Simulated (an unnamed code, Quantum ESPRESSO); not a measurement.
# Charging Al(111), 5 layers, part 5 of 6

Wanted: the capacitance of Al(111), 5 layers by the effective screening medium.

Quantum ESPRESSO 7.5; plane-wave DFT, PBE, GBRV ultrasoft pseudopotentials; geometry by the unnamed code with PAW datasets.

So far. Step 8 (Ground state: charge 0.0426 e): Gauss's law asks for a slope of 180.95 q/A = 1.085 eV/Å in the gap; the run gives 1.085. Step 10 (SCF with pw.x: constant Fermi level -5.5 eV): Gauss's law asks for a slope of 180.95 q/A = 0.326 eV/Å in the gap; the run gives 0.326.

**11. SCF with pw.x: constant Fermi level -3.5 eV**

Input file mu1.in:

```
&control
  prefix = 'mu1'
  outdir = './out'
  pseudo_dir = './pseudo'
  calculation = 'scf'
  tprnfor = .true.
/
&system
  ibrav = 0
  nat = 5
  ntyp = 1
  ecutwfc = 40
  ecutrho = 200
  occupations = 'smearing'
  smearing = 'mv'
  degauss = 0.02
  assume_isolated = 'esm'
  esm_bc = 'bc3'
  lgcscf = .true.
  gcscf_mu = -3.5
  gcscf_conv_thr = 0.001
/
&electrons
  conv_thr = 1e-09
  mixing_beta = 0.2
  electron_maxstep = 160
  mixing_mode = 'TF'
  diagonalization = 'rmm-davidson'
  diago_rmm_conv = .false.
  diago_full_acc = .true.
/
ATOMIC_SPECIES
  Al  26.9815  al_pbe_v1.uspp.F.UPF
CELL_PARAMETERS angstrom
  2.86378246382125 0.00000000000000 0.00000000000000
  1.43189123191063 2.48010836458159 0.00000000000000
  0.00000000000000 0.00000000000000 24.35307436090000
ATOMIC_POSITIONS crystal
  Al  0.666666666667 0.666666666667 -0.130734373337
  Al  0.000000000000 0.000000000000 -0.034719038437
  Al  0.333333333333 0.333333333333 0.061296296463
  Al  0.666666666667 0.666666666667 0.156969526821
  Al  0.000000000000 -0.000000000000 0.253922105430
K_POINTS automatic
  12 12 1 0 0 0
```

Command:

```
$ OMP_NUM_THREADS=1 mpirun -n 2 pw.x -nk 2 -in mu1.in > mu1.out
```

Output:

```text
[banner, memory and clock lines left out]
Program PWSCF v.7.5 starts
[...]
Message from routine iosys:
[...]
Message from routine setup:
[...]
number of electrons       =        15.00
     number of Kohn-Sham states=           12
     kinetic-energy cutoff     =      40.0000  Ry
     charge density cutoff     =     200.0000  Ry
[...]
number of k points=    19  Marzari-Vanderbilt smearing, width (Ry)=  0.0200
[...]
Dense  grid:    55683 G-vectors     FFT dimensions: (  25,  25, 216)
[...]
negative rho (up, down):  1.405E-04 0.000E+00
     Starting wfcs are   20 randomized atomic wfcs
[...]
negative rho (up, down):  1.052E-04 0.000E+00
[...]
estimated scf accuracy    <       0.03031248 Ry
[...]
the Fermi energy          =      -6.40388714 eV
[...]
negative rho (up, down):  9.262E-05 0.000E+00
[...]
estimated scf accuracy    <       0.02402378 Ry
[...]
the Fermi energy          =      -3.81450734 eV
[...]
negative rho (up, down):  7.267E-05 0.000E+00
[...]
estimated scf accuracy    <       0.01492909 Ry
[...]
the Fermi energy          =      -4.48916781 eV
[...]
negative rho (up, down):  4.046E-05 0.000E+00
[...]
estimated scf accuracy    <       0.00658570 Ry
[...]
the Fermi energy          =      -3.45688213 eV
[...]
negative rho (up, down):  2.601E-05 0.000E+00
[...]
estimated scf accuracy    <       0.00130730 Ry
[...]
the Fermi energy          =      -3.24924550 eV
[...]
negative rho (up, down):  2.239E-05 0.000E+00
[...]
estimated scf accuracy    <       0.00064165 Ry
[...]
the Fermi energy          =      -3.32233981 eV
[...]
negative rho (up, down):  1.375E-05 0.000E+00
[...]
estimated scf accuracy    <       0.00029823 Ry
[...]
the Fermi energy          =      -3.38713020 eV
[...]
negative rho (up, down):  5.536E-06 0.000E+00
[...]
estimated scf accuracy    <       0.00015918 Ry
[...]
the Fermi energy          =      -3.42096710 eV
[...]
negative rho (up, down):  1.474E-06 0.000E+00
[...]
estimated scf accuracy    <       0.00002589 Ry
[...]
the Fermi energy          =      -3.44922093 eV
[...]
negative rho (up, down):  1.228E-06 0.000E+00
[...]
estimated scf accuracy    <       0.00000955 Ry
[...]
the Fermi energy          =      -3.43761997 eV
[...]
negative rho (up, down):  5.508E-07 0.000E+00
[...]
estimated scf accuracy    <       0.00000982 Ry
[...]
the Fermi energy          =      -3.45537389 eV
[...]
negative rho (up, down):  2.863E-07 0.000E+00
[...]
estimated scf accuracy    <       0.00000769 Ry
[...]
the Fermi energy          =      -3.46670936 eV
[...]
negative rho (up, down):  2.328E-07 0.000E+00
[...]
estimated scf accuracy    <       0.00000346 Ry
[...]
the Fermi energy          =      -3.47460759 eV
[...]
negative rho (up, down):  2.253E-07 0.000E+00
[...]
estimated scf accuracy    <       0.00000493 Ry
[...]
the Fermi energy          =      -3.47524810 eV
[...]
negative rho (up, down):  2.969E-07 0.000E+00
[...]
estimated scf accuracy    <       0.00000184 Ry
[...]
the Fermi energy          =      -3.48132158 eV
[...]
negative rho (up, down):  4.043E-07 0.000E+00
[...]
estimated scf accuracy    <       0.00000065 Ry
[...]
the Fermi energy          =      -3.48827025 eV
[...]
negative rho (up, down):  2.810E-06 0.000E+00
[...]
estimated scf accuracy    <       0.00000053 Ry
[...]
the Fermi energy          =      -3.48879727 eV
[...]
negative rho (up, down):  2.060E-06 0.000E+00
[...]
estimated scf accuracy    <       0.00000010 Ry
[...]
the Fermi energy          =      -3.49429478 eV
[...]
negative rho (up, down):  6.733E-05 0.000E+00
[...]
estimated scf accuracy    <       0.00000022 Ry
[...]
the Fermi energy          =      -3.49389084 eV
[...]
negative rho (up, down):  6.230E-05 0.000E+00
[...]
estimated scf accuracy    <       0.00000006 Ry
[...]
the Fermi energy          =      -3.50063011 eV
[...]
negative rho (up, down):  9.854E-05 0.000E+00
[...]
estimated scf accuracy    <       0.00000002 Ry
[...]
the Fermi energy          =      -3.49926161 eV
[...]
negative rho (up, down):  1.322E-04 0.000E+00
[...]
estimated scf accuracy    <       0.00000001 Ry
[...]
the Fermi energy          =      -3.49978769 eV
[...]
negative rho (up, down):  1.572E-04 0.000E+00
[...]
estimated scf accuracy    <          8.4E-09 Ry
[...]
the Fermi energy          =      -3.50033902 eV
[...]
negative rho (up, down):  1.610E-04 0.000E+00
[...]
estimated scf accuracy    <          4.9E-09 Ry
[...]
the Fermi energy          =      -3.49966016 eV
[...]
negative rho (up, down):  1.624E-04 0.000E+00
[...]
estimated scf accuracy    <          1.5E-09 Ry
[...]
the Fermi energy          =      -3.49998126 eV
[...]
negative rho (up, down):  1.583E-04 0.000E+00
[...]
estimated scf accuracy    <          1.1E-09 Ry
[...]
the Fermi energy          =      -3.49980443 eV
[...]
negative rho (up, down):  1.610E-04 0.000E+00
[...]
estimated scf accuracy    <          1.6E-09 Ry
[...]
the Fermi energy          =      -3.49951122 eV
[...]
negative rho (up, down):  1.609E-04 0.000E+00
[...]
the Fermi energy is    -3.4996 ev
!    total energy              =     -33.48637611 Ry
     estimated scf accuracy    <          4.6E-10 Ry
!    total charge of GC-SCF    =      -0.00558558 e
     smearing contrib. (-TS)   =      -0.00035213 Ry
     internal energy E=F+TS    =     -33.48602398 Ry
[...]
one-electron contribution =   -3668.47674287 Ry
     hartree contribution      =    1835.43671466 Ry
     xc contribution           =     -21.28498321 Ry
     ewald contribution        =    1820.83755058 Ry
[...]
convergence has been achieved in  28 iterations
     negative rho (up, down):  1.609E-04 0.000E+00
[...]
Total force =     0.003687     Total SCF correction =     0.000064
[...]
```

Read from the output:

```
Fermi energy                                                   : -3.500 eV
charge found by GC-SCF                                         : -0.005586 e
vacuum line at the lower end of the cell, over the Fermi level : 4.110 eV
slope of the potential above                                   : -0.1421 eV/Å
vacuum line at the upper end of the cell, over the Fermi level : 3.500 eV
```

Gauss's law asks for a slope of 180.95 q/A = -0.142 eV/Å in the gap; the run gives -0.142.

**12. Self-consistent run: between two electrodes with a field of -0.004 Ry/bohr**

bc2 puts electrodes at both ends of the cell; esm_efield times the cell length sets the bias between them, and the slab stays neutral.

Input file bc2.in:

```
&control
  prefix = 'bc2'
  outdir = './out'
  pseudo_dir = './pseudo'
  calculation = 'scf'
  tprnfor = .true.
/
&system
  ibrav = 0
  nat = 5
  ntyp = 1
  ecutwfc = 40
  ecutrho = 200
  occupations = 'smearing'
  smearing = 'mv'
  degauss = 0.02
  assume_isolated = 'esm'
  esm_bc = 'bc2'
  esm_efield = -0.004
/
&electrons
  conv_thr = 1e-07
  mixing_beta = 0.4
  electron_maxstep = 120
  mixing_mode = 'local-TF'
/
ATOMIC_SPECIES
  Al  26.9815  al_pbe_v1.uspp.F.UPF
CELL_PARAMETERS angstrom
  2.86378246382125 0.00000000000000 0.00000000000000
  1.43189123191063 2.48010836458159 0.00000000000000
  0.00000000000000 0.00000000000000 24.35307436090000
ATOMIC_POSITIONS crystal
  Al  0.666666666667 0.666666666667 -0.192328239384
  Al  0.000000000000 0.000000000000 -0.096312904484
  Al  0.333333333333 0.333333333333 -0.000297569584
  Al  0.666666666667 0.666666666667 0.095375660775
  Al  0.000000000000 -0.000000000000 0.192328239384
K_POINTS automatic
  12 12 1 0 0 0
```

Command:

```
$ OMP_NUM_THREADS=1 mpirun -n 2 pw.x -nk 2 -in bc2.in > bc2.out
```

Output:

```text
[banner, memory and clock lines left out]
Program PWSCF v.7.5 starts
[citation notice left out]

[...]
Message from routine setup:
[...]
bravais-lattice index     =            0
     lattice parameter (alat)  =       5.4118  a.u.
     unit-cell volume          =    1167.2425 (a.u.)^3
     number of atoms/cell      =            5
     number of atomic types    =            1
     number of electrons       =        15.00
     number of Kohn-Sham states=           12
     kinetic-energy cutoff     =      40.0000  Ry
     charge density cutoff     =     200.0000  Ry
     scf convergence threshold =      1.0E-07
     mixing beta               =       0.4000
     number of iterations used =            8  local-TF  mixing
     Exchange-correlation= SLA  PW   PBE  PBE
                           (   1   4   3   4   0   0   0)

     Effective Screening Medium Method
     Boundary Conditions: Metal-Slab-Metal
     total charge in unit cell        =   0.0000
     field strength                   =  -0.0040 Ry/a.u.
     grid points for fit at edges     =        4

[...]
PseudoPot. # 1 for Al read from file:
     ./pseudo/al_pbe_v1.uspp.F.UPF
     Pseudo is Ultrasoft + core correction, Zval =  3.0
     Generated by new atomic code, or converted to UPF format
     Using radial grid of  893 points,  3 beta functions with:
                l(1) =   0
                l(2) =   1
                l(3) =   2
     Q(r) pseudized with  8 coefficients,  rinner =    0.900   0.900   0.900
                                                       0.900   0.900

     atomic species   valence    mass     pseudopotential
     Al                3.00    26.98150     Al( 1.00)

      6 Sym. Ops. (no inversion) found

[...]
number of k points=    19  Marzari-Vanderbilt smearing, width (Ry)=  0.0200
[...]
Dense  grid:    55683 G-vectors     FFT dimensions: (  25,  25, 216)

     Smooth grid:    39749 G-vectors     FFT dimensions: (  24,  24, 192)

     Initial potential from superposition of free atoms

     starting charge      14.9877, renormalised to      15.0000

     negative rho (up, down):  1.399E-04 0.000E+00
     Starting wfcs are   20 randomized atomic wfcs

     Self-consistent Calculation

     iteration #  1     ecut=    40.00 Ry     beta= 0.40
     Davidson diagonalization with overlap
     ethr =  1.00E-02,  avg # of iterations =  5.2

     negative rho (up, down):  5.046E-06 0.000E+00

     total energy              =     -33.31155355 Ry
     estimated scf accuracy    <       0.55798503 Ry

     iteration #  2     ecut=    40.00 Ry     beta= 0.40
[...]
negative rho (up, down):  1.067E-04 0.000E+00

[...]
total energy              =     -33.33985957 Ry
     estimated scf accuracy    <       0.27691757 Ry

     iteration #  3     ecut=    40.00 Ry     beta= 0.40
[...]
total energy              =     -33.42057381 Ry
     estimated scf accuracy    <       0.01718622 Ry

     iteration #  4     ecut=    40.00 Ry     beta= 0.40
[...]
c_bands:  4 eigenvalues not converged
     c_bands:  1 eigenvalues not converged
     c_bands:  1 eigenvalues not converged
     c_bands:  2 eigenvalues not converged
     c_bands:  4 eigenvalues not converged
[...]
total energy              =     -33.49221873 Ry
     estimated scf accuracy    <       0.02710041 Ry

     iteration #  5     ecut=    40.00 Ry     beta= 0.40
[...]
c_bands:  2 eigenvalues not converged
[...]
total energy              =     -33.48724241 Ry
     estimated scf accuracy    <       0.03551235 Ry

     iteration #  6     ecut=    40.00 Ry     beta= 0.40
[...]
negative rho (up, down):  6.135E-07 0.000E+00

[...]
total energy              =     -33.48549629 Ry
     estimated scf accuracy    <       0.01728666 Ry

[...]
iteration # 27     ecut=    40.00 Ry     beta= 0.40
[...]
negative rho (up, down):  1.626E-04 0.000E+00

[...]
total energy              =     -33.48657515 Ry
     estimated scf accuracy    <       0.00000033 Ry

     iteration # 28     ecut=    40.00 Ry     beta= 0.40
[...]
negative rho (up, down):  1.673E-04 0.000E+00

[...]
total energy              =     -33.48657233 Ry
     estimated scf accuracy    <       0.00000014 Ry

     iteration # 29     ecut=    40.00 Ry     beta= 0.40
[...]
negative rho (up, down):  1.612E-04 0.000E+00

[...]
total energy              =     -33.48657477 Ry
     estimated scf accuracy    <       0.00000020 Ry

     iteration # 30     ecut=    40.00 Ry     beta= 0.40
[...]
negative rho (up, down):  1.637E-04 0.000E+00

[...]
End of self-consistent calculation

          k = 0.0000 0.0000 0.0000 (  5085 PWs)   bands (ev):

   -16.2540 -15.5527 -14.4427 -12.9296 -11.0054  -8.9681  -6.5358  -4.1758
    -2.4469  -1.5566  -0.9581   0.5340

          k = 0.0000 0.0962 0.0000 (  5073 PWs)   bands (ev):

   -16.0870 -15.3862 -14.2772 -12.7652 -10.8418  -8.8102  -6.3794  -4.0221
    -2.2866  -1.3977  -0.7969   0.6834

[...]
the Fermi energy is    -5.3650 ev

!    total energy              =     -33.48657226 Ry
     estimated scf accuracy    <       0.00000006 Ry
     smearing contrib. (-TS)   =      -0.00036147 Ry
     internal energy E=F+TS    =     -33.48621079 Ry

     The total energy is F=E-TS. E is the sum of the following terms:
     one-electron contribution =   -1733.51503624 Ry
     hartree contribution      =     866.92630294 Ry
     xc contribution           =     -21.28270509 Ry
     ewald contribution        =     854.38522760 Ry

     convergence has been achieved in  30 iterations

     negative rho (up, down):  1.637E-04 0.000E+00

     Forces acting on atoms (cartesian axes, Ry/au):

     atom    1 type  1   force =     0.00000000    0.00000000   -0.00215554
     atom    2 type  1   force =     0.00000000    0.00000000    0.00279610
     atom    3 type  1   force =     0.00000000    0.00000000   -0.00070660
     atom    4 type  1   force =     0.00000000    0.00000000   -0.00012469
     atom    5 type  1   force =     0.00000000    0.00000000    0.00020283

     Total force =     0.003608     Total SCF correction =     0.000275

[...]
```

This step gave:

| Property | Result |
| --- | --- |
| Fermi energy | -5.365 eV |
| slope of the potential below | 0.2179 eV/Å |
| vacuum line at the lower end of the cell, over the Fermi level | 2.861 eV |
| slope of the potential above | 0.2186 eV/Å |
| vacuum line at the upper end of the cell, over the Fermi level | 5.366 eV |

The potential energy, planar mean oscillates, so the rows of the table below give means over windows of 2.37 Å about each position, cut where the curve ends. Its maxima inside the range that stand out by 2 % of the span (Å: eV): -7.3: 3.83, -3.5: -0.484, -1.1: -0.497, 1.1: -0.519, 3.5: -0.359. Its minima: -4.7: -14.1, -2.4: -14.2, 0.0: -14.3, 2.4: -14.2, 4.7: -14.1.

Electrostatic potential energy of an electron; zero at the Fermi level. The potential energy, planar mean by z; means over each step:

z (Å), potential energy, planar mean (eV) and a bar from the least value:
```
   -10.99        3.1 #########################
    -8.62        3.6 ###########################
    -6.26        1.1 ####################
    -3.89       -6.8 
    -1.52       -6.8 
     0.85       -6.9 
     3.22       -6.7 
     5.59       -3.5 #########
     7.96        4.4 #############################
    10.33        5.0 ##############################
```

The set field of -0.103 V/Å over 24.4 Å is a bias of 2.50 V; the two ends of the cell differ by 2.51 eV. The slope in the vacuum is 0.219 eV/Å in size, more than the set field, because the slab carries little of the drop.

(Continued in part 6 of 6.)

[Logs are printed without paths, hosts, clocks, repeated set-up lines and the standing remarks that a program may print on its own settings, such as how far it seeks lower states.]

[Hosts, paths, dates, database ids (printed as entryN), source tags and the programs' standing remarks are cut or masked in the printed files.]

[Maps of the electrostatic potential energy from the unnamed code leave out the sawtooth potential of an applied field or a dipole correction, so their vacuum need not be flat; planar profiles and work functions include it.]
